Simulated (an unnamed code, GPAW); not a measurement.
# Ti2COS MXene bilayer, AB: work function by functional and basis, part 2 of 3

How far do functional and basis move the work function of Ti2COS MXene bilayer, AB?

GPAW 26.7.0 and the unnamed code; unnamed-code plane waves; layer without images along its normal, relaxation of atoms and in-plane cell, with D3(BJ) dispersion; PAW set soft_1 (the session's first sound run).

So far. Step 2 (Relaxing the atoms): The relaxation lowered the energy of the cell by 0.934 eV.

### Step 3. The slab's potential

The work function is the vacuum plateau of the electrostatic potential less the Fermi level; a dipole layer lets the two faces have plateaus of their own.

This step: GPAW, PAW setups; slab in vacuum (GPAW 26.7.0).

The cell differs from the one that the last finished run ended in (c 50.803 → 27.108 Å).

run.py reads:

```python
import json
import numpy as np
from ase import Atoms
from gpaw import GPAW, PW

slab = Atoms(
    ['S', 'Ti', 'C', 'Ti', 'O', 'S', 'Ti', 'C', 'Ti', 'O'],
    positions=[
        [0.00000, 1.77639, 7.00000],
        [1.53840, 0.88820, 8.60114],
        [0.00000, -0.00000, 9.78463],
        [0.00000, 1.77639, 11.10390],
        [1.53840, 0.88820, 11.97919],
        [1.53840, 0.88820, 15.12589],
        [0.00000, -0.00000, 16.72060],
        [0.00000, 1.77639, 17.90719],
        [1.53840, 0.88820, 19.22488],
        [0.00000, -0.00000, 20.10850]],
    cell=[[3.0768, -0.0, -0.0], [-1.5384, 2.66459, -0.0], [-0.0, -0.0, 27.1085]],
    pbc=[True, True, False])

slab.calc = GPAW(mode=PW(500), xc='PBE', kpts={'size': (12, 12, 1), 'gamma': True},
                 occupations={'name': 'fermi-dirac', 'width': 0.05}, nbands='160%',
                 convergence={'density': 1e-05}, maxiter=200,
                 poissonsolver={'dipolelayer': 'xy'},
                 symmetry={'tolerance': 1e-3}, txt='slab.txt')
result = {}
energy = slab.get_potential_energy()
fermi = slab.calc.get_fermi_level()
v = slab.calc.get_electrostatic_potential().mean((0, 1)) - fermi
n = slab.calc.get_pseudo_density().mean((0, 1))
L = slab.cell[2, 2]
z = np.arange(len(v)) * L / len(v)
low, high = slab.positions[:, 2].min(), slab.positions[:, 2].max()
below, above = np.interp([low - 4.8, high + 4.8], z, v)
slopes = [np.interp(x, z, np.gradient(v, z)) for x in (low - 4.8, high + 4.8)]
eps = np.array([[slab.calc.get_eigenvalues(k, s) for k in range(len(slab.calc.get_ibz_k_points()))]
                for s in range(slab.calc.get_number_of_spins())]) - fermi
top, bottom = eps[eps < 0].max(), eps[eps > 0].min()
dipole = slab.get_dipole_moment()[2]
print(f'energy {energy:.4f} eV, Fermi level {fermi:.4f} eV, dipole {dipole:.5f} e A')
print(f'potential 4.8 A off the faces, from the Fermi level: lower {below:.4f} eV, upper {above:.4f} eV')
print(f'slope of the potential there: lower {slopes[0]:.5f}, upper {slopes[1]:.5f} eV/A')
print(f'nearest levels on the mesh: {top:.4f} and {bottom:.4f} eV')
print('magnetic moment', round(slab.get_magnetic_moment(), 3))
result.update(energy=energy, fermi=fermi, dipole=dipole, below=below, above=above, slopes=slopes, edges=[top, bottom],
              z=z.tolist(), v=v.tolist(), n=n.tolist(), positions=slab.positions.tolist(),
              forces=slab.get_forces(apply_constraint=False).tolist(), moments=slab.get_magnetic_moments().tolist())
json.dump(result, open('result.json', 'w'))
```

On the command line:

```console
$ OMP_NUM_THREADS=1 OPENBLAS_NUM_THREADS=1 python run.py
```

The program printed:

```text
energy -77.8099 eV, Fermi level 1.9838 eV, dipole 0.01569 e A
potential 4.8 A off the faces, from the Fermi level: lower 5.9580 eV, upper 5.6195 eV
slope of the potential there: lower 0.00078, upper 0.00048 eV/A
nearest levels on the mesh: -0.0213 and 0.0029 eV
magnetic moment 0.0
```

This step gave:

| Property | Result |
| --- | --- |
| dipole along the normal | 0.01569 e·Å |
| levels nearest the Fermi level on the mesh | -0.02127, 0.002866 eV from the Fermi level |
| upper work function | 5.620 eV |
| lower work function | 5.958 eV |

The electrostatic potential energy of an electron (without an applied field's), less the Fermi level, planar mean oscillates, so the rows of the table below give means over windows of 1 Å about each position, cut where the curve ends. Its maxima inside the range that stand out by 2 % of the span (Å: eV): 7.7: -4.33, 9.3: -6.96, 10.3: -5.30, 11.7: -12.3, 13.5: 5.26, 15.9: -4.43, 17.4: -6.88, 18.4: -5.30, 19.8: -12.1. Its minima: 7.0: -19.7, 8.6: -17.8, 9.8: -11.4, 11.1: -18.6, 11.9: -13.3, 15.1: -19.8, 16.7: -17.7, 17.9: -11.4, 19.3: -18.5, 20.0: -13.2.

The electrostatic potential energy of an electron (without an applied field's), less the Fermi level, planar mean by z; means over each step:

```csv
z (Å),"electrostatic potential energy of an electron (without an applied field's), less the Fermi level, planar mean (eV)"
0,5.89
1,5.96
2,5.96
3,5.96
4,5.95
5,5.82
6,2.65
7,-13.5
8,-8.58
9,-11.9
10,-8.18
11,-14.7
12,-9.02
13,4.35
14,3.49
15,-12.9
16,-7.76
17,-12.9
18,-8.31
19,-13.7
20,-10.7
21,3.76
22,5.56
23,5.62
24,5.62
25,5.62
26,5.62
27,5.66
```

The pseudo valence density, planar mean oscillates, so the rows of the table below give means over windows of 2.52 Å about each position, cut where the curve ends. Its maxima inside the range that stand out by 2 % of the span (Å: e/Å³): 7.4: 0.513, 8.5: 1.45, 11.0: 1.49, 15.5: 0.513, 16.7: 1.47, 19.2: 1.50. Its minima: 7.7: 0.432, 10.3: 0.470, 13.4: 0.0237, 15.9: 0.435, 18.4: 0.471.

Table of pseudo valence density, planar mean by z; means over each step:

z (Å), pseudo valence density, planar mean (e/Å³) and a bar:
```
     1.26       0.00 
     3.78       0.00 
     6.30       0.25 #########
     8.82       0.77 ##########################
    11.34       0.89 ##############################
    13.86       0.17 ######
    16.38       0.76 ##########################
    18.90       0.87 ##############################
    21.42       0.16 #####
    23.94       0.00
```

Force by atom:

```csv
atom,x (eV/Å),y (eV/Å),z (eV/Å),size
S1,0.000,0.000,-0.205,0.205
Ti2,0.000,0.000,-0.093,0.093
C3,0.000,0.000,0.031,0.031
Ti4,0.000,0.000,-0.048,0.048
O5,0.000,0.000,0.167,0.167
S6,0.000,0.000,-0.097,0.097
Ti7,0.000,0.000,-0.018,0.018
C8,0.000,0.000,0.041,0.041
Ti9,0.000,0.000,0.073,0.073
O10,0.000,0.000,0.223,0.223
```

The potential is flat to 7.8e-4 eV/Å where it is read, so the vacuum is wide enough. The geometry is the other program's minimum (found with a dispersion term); here the largest force on a free atom is 0.22 eV/Å.

### Step 4. Self-consistent run: xc = "RPBE"

The same geometry under RPBE, to see how far the functional moves the levels against the vacuum.

run.py: that of step 3 with these lines changed.

```diff
@@ -21,3 +21,3 @@
 
-slab.calc = GPAW(mode=PW(500), xc='PBE', kpts={'size': (12, 12, 1), 'gamma': True},
+slab.calc = GPAW(mode=PW(500), xc='RPBE', kpts={'size': (12, 12, 1), 'gamma': True},
                  occupations={'name': 'fermi-dirac', 'width': 0.05}, nbands='160%',
```

The program printed:

```text
energy -73.7303 eV, Fermi level 2.1169 eV, dipole 0.01883 e A
potential 4.8 A off the faces, from the Fermi level: lower 5.8591 eV, upper 5.4512 eV
slope of the potential there: lower 0.00081, upper 0.00047 eV/A
nearest levels on the mesh: -0.0185 and 0.0074 eV
magnetic moment 0.0
```

Numbers from this step:

| Quantity | Value |
| --- | --- |
| dipole along the normal | 0.01883 e·Å |
| levels nearest the Fermi level on the mesh | -0.01849, 0.007395 eV from the Fermi level |
| upper work function | 5.451 eV |
| lower work function | 5.859 eV |

The electrostatic potential energy of an electron (without an applied field's), less the Fermi level, planar mean oscillates, so the rows of the table below give means over windows of 1 Å about each position, cut where the curve ends. Its maxima inside the range that stand out by 2 % of the span (Å: eV): 7.7: -4.43, 9.3: -7.09, 10.3: -5.43, 11.7: -12.5, 13.5: 5.05, 15.9: -4.53, 17.4: -7.01, 18.4: -5.43, 19.8: -12.2. Its minima: 7.0: -19.8, 8.6: -17.9, 9.8: -11.6, 11.1: -18.7, 11.9: -13.5, 15.1: -19.9, 16.7: -17.9, 17.9: -11.5, 19.3: -18.6, 20.0: -13.3.

Electrostatic potential energy of an electron (without an applied field's), less the Fermi level, planar mean against z; means over each step:

```csv
z (Å),"electrostatic potential energy of an electron (without an applied field's), less the Fermi level, planar mean (eV)"
0,5.78
1,5.86
2,5.86
3,5.86
4,5.85
5,5.72
6,2.56
7,-13.6
8,-8.69
9,-12.0
10,-8.31
11,-14.8
12,-9.18
13,4.14
14,3.33
15,-13.0
16,-7.86
17,-13.0
18,-8.44
19,-13.8
20,-10.9
21,3.59
22,5.39
23,5.45
24,5.45
25,5.45
26,5.45
27,5.49
```

The pseudo valence density, planar mean oscillates, so the rows of the table below give means over windows of 2.52 Å about each position, cut where the curve ends. Its maxima inside the range that stand out by 2 % of the span (Å: e/Å³): 7.4: 0.513, 8.5: 1.45, 11.0: 1.49, 15.5: 0.514, 16.7: 1.47, 19.2: 1.50. Its minima: 7.7: 0.433, 10.3: 0.471, 13.4: 0.0226, 15.9: 0.435, 18.4: 0.471.

Table of pseudo valence density, planar mean by z; means over each step:

```csv
z (Å),"pseudo valence density, planar mean (e/Å³)"
1.26,0
3.78,7.6e-4
6.30,0.254
8.82,0.770
11.34,0.885
13.86,0.173
16.38,0.761
18.90,0.871
21.42,0.156
23.94,2.8e-5
```

Force by atom:

```csv
atom,x (eV/Å),y (eV/Å),z (eV/Å),size
S1,0.000,0.000,-0.394,0.394
Ti2,0.000,0.000,-0.154,0.154
C3,0.000,0.000,0.048,0.048
Ti4,0.000,0.000,-0.098,0.098
O5,0.000,0.000,0.365,0.365
S6,0.000,0.000,-0.200,0.200
Ti7,0.000,0.000,-0.074,0.074
C8,0.000,0.000,0.063,0.063
Ti9,0.000,0.000,0.032,0.032
O10,0.000,0.000,0.501,0.501
```

The upper face's work function is 5.451 eV, against 5.620 eV in the first plane-wave PBE run at this geometry.

### Step 5. OptPBE vdW: xc = "optPBE-vdW"

The same geometry under optPBE-vdW, to see how far the functional moves the levels against the vacuum (the van der Waals functionals take revPBE setups).

run.py: that of step 4 with these lines changed.

```diff
@@ -21,3 +21,3 @@
 
-slab.calc = GPAW(mode=PW(500), xc='RPBE', kpts={'size': (12, 12, 1), 'gamma': True},
+slab.calc = GPAW(mode=PW(500), xc='optPBE-vdW', kpts={'size': (12, 12, 1), 'gamma': True},
                  occupations={'name': 'fermi-dirac', 'width': 0.05}, nbands='160%',
```

The program printed:

```text
energy -126.8575 eV, Fermi level 1.8454 eV, dipole 0.01401 e A
potential 4.8 A off the faces, from the Fermi level: lower 6.1732 eV, upper 5.8720 eV
slope of the potential there: lower 0.00083, upper 0.00048 eV/A
nearest levels on the mesh: -0.0139 and 0.0085 eV
magnetic moment 0.0
```

Numbers from this step:

- dipole along the normal: 0.01401 e·Å
- levels nearest the Fermi level on the mesh: -0.01395, 0.008532 eV from the Fermi level
- upper work function: 5.872 eV
- lower work function: 6.173 eV

The electrostatic potential energy of an electron (without an applied field's), less the Fermi level, planar mean oscillates, so the rows of the table below give means over windows of 1 Å about each position, cut where the curve ends. Its maxima inside the range that stand out by 2 % of the span (Å: eV): 7.7: -4.32, 9.3: -6.93, 10.3: -5.29, 11.7: -12.2, 13.4: 5.44, 15.9: -4.42, 17.4: -6.85, 18.4: -5.28, 19.8: -12.0. Its minima: 7.0: -19.6, 8.6: -17.7, 9.8: -11.4, 11.1: -18.5, 11.9: -13.2, 15.1: -19.7, 16.7: -17.7, 17.9: -11.4, 19.3: -18.4, 20.0: -13.0.

Electrostatic potential energy of an electron (without an applied field's), less the Fermi level, planar mean against z; means over each step:

z (Å), electrostatic potential energy of an electron (without an applied field's), less the Fermi level, planar mean (eV) and a bar from the least value:
```
        0        6.1 ##############################
        1        6.2 ##############################
        2        6.2 ##############################
        3        6.2 ##############################
        4        6.2 ##############################
        5        6.0 ##############################
        6        2.8 #########################
        7      -13.5 ##
        8       -8.6 #########
        9      -11.9 ####
       10       -8.2 #########
       11      -14.6 
       12       -8.9 ########
       13        4.5 ############################
       14        3.6 ##########################
       15      -12.8 ###
       16       -7.7 ##########
       17      -12.9 ###
       18       -8.3 #########
       19      -13.6 #
       20      -10.6 ######
       21        4.0 ###########################
       22        5.8 #############################
       23        5.9 ##############################
       24        5.9 ##############################
       25        5.9 ##############################
       26        5.9 ##############################
       27        5.9 ##############################
```

The upper face's work function is 5.872 eV, against 5.620 eV in the first plane-wave PBE run at this geometry.

### Step 6. Self-consistent run: xc = "vdW-DF2"

The same geometry under vdW-DF2, to see how far the functional moves the levels against the vacuum (the van der Waals functionals take revPBE setups).

run.py: that of step 5 with these lines changed.

```diff
@@ -21,3 +21,3 @@
 
-slab.calc = GPAW(mode=PW(500), xc='optPBE-vdW', kpts={'size': (12, 12, 1), 'gamma': True},
+slab.calc = GPAW(mode=PW(500), xc='vdW-DF2', kpts={'size': (12, 12, 1), 'gamma': True},
                  occupations={'name': 'fermi-dirac', 'width': 0.05}, nbands='160%',
```

The program printed:

```text
energy -329.0403 eV, Fermi level 1.7736 eV, dipole 0.00953 e A
potential 4.8 A off the faces, from the Fermi level: lower 6.3225 eV, upper 6.1192 eV
slope of the potential there: lower 0.00053, upper 0.00056 eV/A
nearest levels on the mesh: -0.0037 and 0.0164 eV
magnetic moment 0.0
```

This step gave:

```yaml
dipole_along_the_normal: 0.009534 e·Å
levels_nearest_the_fermi_level_on_the_mesh: -0.003682, 0.01642 eV from the Fermi level
upper_work_function: 6.119 eV
lower_work_function: 6.323 eV
```

The upper face's work function is 6.119 eV, against 5.620 eV in the first plane-wave PBE run at this geometry.

### Step 7. Real-space grid: mode = "fd"

A real-space grid is a second complete basis, so it checks the plane-wave result.

run.py: that of step 6 with these lines changed.

```diff
@@ -3,3 +3,3 @@
 from ase import Atoms
-from gpaw import GPAW, PW
+from gpaw import GPAW
 
@@ -21,3 +21,3 @@
 
-slab.calc = GPAW(mode=PW(500), xc='vdW-DF2', kpts={'size': (12, 12, 1), 'gamma': True},
+slab.calc = GPAW(mode='fd', h=0.18, xc='PBE', kpts={'size': (12, 12, 1), 'gamma': True},
                  occupations={'name': 'fermi-dirac', 'width': 0.05}, nbands='160%',
```

The program printed:

```text
energy -79.1380 eV, Fermi level -5.7908 eV, dipole 0.01517 e A
potential 4.8 A off the faces, from the Fermi level: lower 5.9583 eV, upper 5.6232 eV
slope of the potential there: lower -0.00005, upper 0.00000 eV/A
nearest levels on the mesh: -0.0225 and 0.0019 eV
magnetic moment 0.0
```

This step gave:

```yaml
dipole_along_the_normal: 0.01517 e·Å
levels_nearest_the_fermi_level_on_the_mesh: -0.02248, 0.001939 eV from the Fermi level
upper_work_function: 5.623 eV
lower_work_function: 5.958 eV
```

The electrostatic potential energy of an electron (without an applied field's), less the Fermi level, planar mean oscillates, so the rows of the table below give means over windows of 1 Å about each position, cut where the curve ends. Its maxima inside the range that stand out by 2 % of the span (Å: eV): 7.8: -4.32, 9.4: -6.92, 10.3: -5.31, 11.7: -12.2, 13.4: 5.27, 15.9: -4.43, 17.5: -6.86, 18.4: -5.35, 19.8: -12.0. Its minima: 7.0: -19.7, 8.6: -17.7, 9.8: -11.3, 11.1: -18.5, 11.9: -13.2, 15.2: -19.8, 16.8: -17.7, 17.9: -11.4, 19.3: -18.5, 20.1: -13.0.

The electrostatic potential energy of an electron (without an applied field's), less the Fermi level, planar mean by z; means over each step:

z (Å), electrostatic potential energy of an electron (without an applied field's), less the Fermi level, planar mean (eV) and a bar from the least value:
```
        0        5.9 ##############################
        1        6.0 ##############################
        2        6.0 ##############################
        3        6.0 ##############################
        4        6.0 ##############################
        5        5.8 ##############################
        6        2.7 #########################
        7      -13.6 ##
        8       -8.6 #########
        9      -11.9 ####
       10       -8.2 #########
       11      -14.7 
       12       -9.0 ########
       13        4.4 ############################
       14        3.5 ##########################
       15      -12.9 ###
       16       -7.7 ##########
       17      -12.9 ###
       18       -8.3 #########
       19      -13.7 ##
       20      -10.7 ######
       21        3.8 ###########################
       22        5.6 #############################
       23        5.6 ##############################
       24        5.6 ##############################
       25        5.6 ##############################
       26        5.6 ##############################
       27        5.6 ##############################
```

The upper face's work function is 5.623 eV, against 5.620 eV in the first plane-wave PBE run at this geometry.

### Step 8. The ladder

The series side by side:

```csv
no.,run,upper work function (eV),lower work function (eV)
1,pw,5.620,5.958
2,RPBE,5.451,5.859
3,optPBE vdW,5.872,6.173
4,vdW DF2,6.119,6.323
5,fd,5.623,5.958
```

(Continued in part 3 of 3.)

[Logs are printed without paths, hosts, clocks, repeated set-up lines and the standing remarks that a program may print on its own settings, such as how far it seeks lower states.]

[Hosts, paths, dates, database ids (printed as entryN), source tags and the programs' standing remarks are cut or masked in the printed files.]
